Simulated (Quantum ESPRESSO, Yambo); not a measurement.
Planning a run of Yambo 5.3.0 on GaN (honeycomb monolayer). The input:

```
HF_and_locXC
gw0
dyson
ppa
em1d
rim_cut
rim_w
RandQpts= 3000000
RandGvec= 100 RL
CUTGeo= "slab z"
RandGvecW= 9 RL
EXXRLvcs= 72 Ry
VXCRLvcs= 288 Ry
Chimod= "HARTREE"
% BndsRnXp
 1 | 67 |
%
NGsBlkXp= 9.5 Ry
% LongDrXp
 1 | 1 | 0 |
%
% GbndRnge
 1 | 67 |
%
DysSolver= "n"
ExtendOut
PPAPntXp= 27.21138 eV
% QPkrange
 1 | 7 | 6 | 13 |
%
GfnQPdb= "E < ./gw3_fix/ndb.QP"
```

```sh
OMP_NUM_THREADS=1 mpirun -n 4 yambo -F gw4.in -J gw4,gw1_W -C gw4 > gw4.log
```

The stored states that it reads are on a 6×6×1 mesh. The cell holds 2 atoms: 1 Ga and 1 N. Its edges and angles: a = 3.213 Å, b = 3.213 Å, c = 14.000 Å, α = 90.0°, β = 90.0°, γ = 120.0°. Vacuum lies along c.

Estimate wall time and host memory on 4 MPI ranks of Arm Neoverse V2, shared host.

It took 3.6 min; on shared hardware allow 1.8 min to 7.1 min. Peak host memory was 1.7 GiB.

The screening grows as filled bands × empty bands × pairs of k points, times the square of the screening basis for the matrix.

[Paths, hosts, dates, memory and timing lines, banners, echoed tables and standing remarks are left out of the program output.]

[Logs are printed without paths, hosts, clocks, repeated set-up lines and the standing remarks that a program may print on its own settings, such as how far it seeks lower states.]

[Runs of the session that timed out or met a known fault of the program may be left out.]

[Hosts, paths, dates, database ids (printed as entryN), source tags and the programs' standing remarks are cut or masked in the printed files.]

[This study's Quantum ESPRESSO runs used version 7.5.]
